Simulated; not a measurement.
# Calculated records

## Relaxing HfO2, the end x = 0 of the polar orthorhombic (Pca2_1) HfO2-TiO2 line (96 atoms)

The cell holds 96 atoms: 32 Hf and 64 O. Its edges and angles: a = 10.588 Å, b = 10.138 Å, c = 10.203 Å, α = 90.0°, β = 90.0°, γ = 90.0°. It derives from HfO2 (polar orthorhombic (Pca2_1) HfO2-TiO2), repeated 2×2×2. polar orthorhombic (Pca2_1) HfO2-TiO2: 96 atoms, 0 of 32 Hf sites given to Ti at random, cell and internal coordinates interpolated linearly between the end members (Vegard's rule), displaced by a Gaussian of 0.02 Å. Lattice constants are starting values near those of PBE; then relaxed.

```
method                                           : Kohn-Sham DFT, PBE, PAW (set soft_2), plane waves (and 3 further levels or steps)
program                                          : unnamed code
settings of one run                              : cutoff 420 eV, 2×2×2 k-mesh, Fermi-Dirac occupations, smearing width 0.025 eV, threads 10, repeats 1×1×1, PAW set soft 2
cost                                             : 8 runs, 1.7 min in all on 1 × NVIDIA H100 80GB HBM3 with 10 threads of AMD EPYC 7R13 (Zen 3), shared host (the runs of this entry)
notes                                            : The program’s warnings: near symmetry operation missed by atoms. The highest filled and lowest empty levels differ by 4.41 eV (on the run’s k-points); a semilocal functional tends to put such gaps too low. The host structure and its lattice constant were typed by rule, without a check against the phase diagram. The levels lack spin–orbit coupling, which is large for the heavy elements here.
energy change in the relaxation                  : -13.4 meV/atom
r.m.s. displacement                              : 0.047 Å
largest displacement                             : 0.086 Å
free energy per atom                             : -5620.5332 eV/atom
density                                          : 10.21 g/cm³
pressure                                         : 0.003452 GPa
r.m.s. force component                           : 0.00076 eV/Å
spacing of highest filled and lowest empty level : 4.408 eV
wall time of the 8 DFT runs                      : 1.7 min
```

Relaxation lowers the energy by 13.4 meV/atom and moves atoms by 0.047 Å r.m.s.; the r.m.s. force component goes from 0.46 to 7.6e-4 eV/Å. Displacements are taken in the final cell, so they leave out its strain. By the final cutoffs no bond was broken or made. The cell grew by 1.3 % in volume.

[Logs are printed without paths, hosts, clocks, repeated set-up lines and the standing remarks that a program may print on its own settings, such as how far it seeks lower states.]

[Hosts, paths, dates, database ids (printed as entryN), source tags and the programs' standing remarks are cut or masked in the printed files.]
